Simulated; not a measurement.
Records of electronic-structure calculations.

```xyz
4
Lattice="3.024 0.000 0.000 -1.512 2.619 0.000 0.000 0.000 37.987" Properties=species:S:1:pos:R:3 subject="The Ga2O2 monolayer between two gates" method="plane-wave DFT, LDA, built-in PAW (and 2 further levels or steps)" program="unnamed code" settings_of_one_run="cutoff 420 eV, 54×54×1 k-mesh, Fermi-Dirac occupations, smearing width 0.02585 eV, 1 layers, stack Ga2O2 monolayer, gates two, alike, added electrons 0, PAW set soft 2, distance from the layer to a gate 4.5 Å" cost="11 runs, 13 min in all on 4 threads of Intel Xeon Platinum 8488C (Sapphire Rapids), shared host (the runs of this entry)" notes="The program’s warnings: xc potential rough in thin density. Spin-orbit coupling is left out." gap_with_uncharged_gates="1.86 eV" gate_voltage_at_11x1e13_holes_per_cm2="-4.83 V" fermi_level_shift_at_11x1e13_holes_per_cm2="-0.93 eV" gate_voltage_at_6x1e13_electrons_per_cm2="+3.26 V" fermi_level_shift_at_6x1e13_electrons_per_cm2="+1.22 eV" total_capacitance_near_9x1e13_holes_per_cm2="4.52 µF/cm²" mean_quantum_capacitance_near_4x1e13_electrons_per_cm2="29 µF/cm²"
O     0.000    1.746   17.050
Ga    0.000    0.000   17.771
Ga    0.000    0.000   20.216
O     0.000    1.746   20.937
```

[Logs are printed without paths, hosts, clocks, repeated set-up lines and the standing remarks that a program may print on its own settings, such as how far it seeks lower states.]

[Hosts, paths, dates, database ids (printed as entryN), source tags and the programs' standing remarks are cut or masked in the printed files.]

[Maps of the electrostatic potential energy from the program leave out the sawtooth potential of an applied field or a dipole correction, so their vacuum need not be flat; planar profiles and work functions include it.]
